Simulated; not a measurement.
```json
{"subject": "Ti(0001) / 5.0 Å / 1 layer Au(111) / 5.0 Å / Ti(0001) under bias", "lattice_ang": [[2.95, 0.0, 0.0], [-1.475, 2.5548, 0.0], [0.0, 0.0, 70.86]], "atoms": [["Ti", 0.3333, 0.6667, 0.0988], ["Ti", 0.6667, 0.3333, 0.1319], ["Ti", 0.3333, 0.6667, 0.1649], ["Ti", 0.6667, 0.3333, 0.198], ["Ti", 0.3333, 0.6667, 0.231], ["Ti", 0.6667, 0.3333, 0.2641], ["Ti", 0.3333, 0.6667, 0.2972], ["Ti", 0.6667, 0.3333, 0.3302], ["Ti", 0.3333, 0.6667, 0.3633], ["Ti", 0.6667, 0.3333, 0.3964], ["Ti", 0.3333, 0.6667, 0.4294], ["Au", 0.6667, 0.3333, 0.5], ["Ti", 0.3333, 0.6667, 0.5706], ["Ti", 0.6667, 0.3333, 0.6036], ["Ti", 0.3333, 0.6667, 0.6367], ["Ti", 0.6667, 0.3333, 0.6698], ["Ti", 0.3333, 0.6667, 0.7028], ["Ti", 0.6667, 0.3333, 0.7359], ["Ti", 0.3333, 0.6667, 0.769], ["Ti", 0.6667, 0.3333, 0.802], ["Ti", 0.3333, 0.6667, 0.8351], ["Ti", 0.6667, 0.3333, 0.8681], ["Ti", 0.3333, 0.6667, 0.9012]], "method": "plane-wave DFT, PBE, PAW files; density and current solved under bias between two reservoirs (Landauer), atoms on ideal sites", "program": "unnamed code", "settings_of_one_run": "cutoff 420 eV, 8×8×1 k-mesh, Fermi-Dirac occupations, smearing width 0.1 eV, lead face Ti(0001), film Au(111), film layers 1, gap left 5 Å, gap right 5 Å", "cost": "2 runs, 27 min in all on 4 threads of Arm Neoverse V1, shared host (the runs of this entry)", "notes": "The program’s warnings: xc potential rough in thin density. On every other k-point the current without the probe differs by up to 12 % (at 0.5 V), so the mesh isn’t converged. Spin-orbit coupling is left out, which matters for Au.", "results": {"conductance_at_0_v_with_the_probe": "6.2e13 S/m²", "current_density_at_0p5_v_with_the_probe": "1.06e13 A/m²", "voltage_drop_at_0p5_v_with_the_probe": "0.483 V"}}
```

[Logs are printed without paths, hosts, clocks, repeated set-up lines and the standing remarks that a program may print on its own settings, such as how far it seeks lower states.]

[Hosts, paths, dates, database ids (printed as entryN), source tags and the programs' standing remarks are cut or masked in the printed files.]
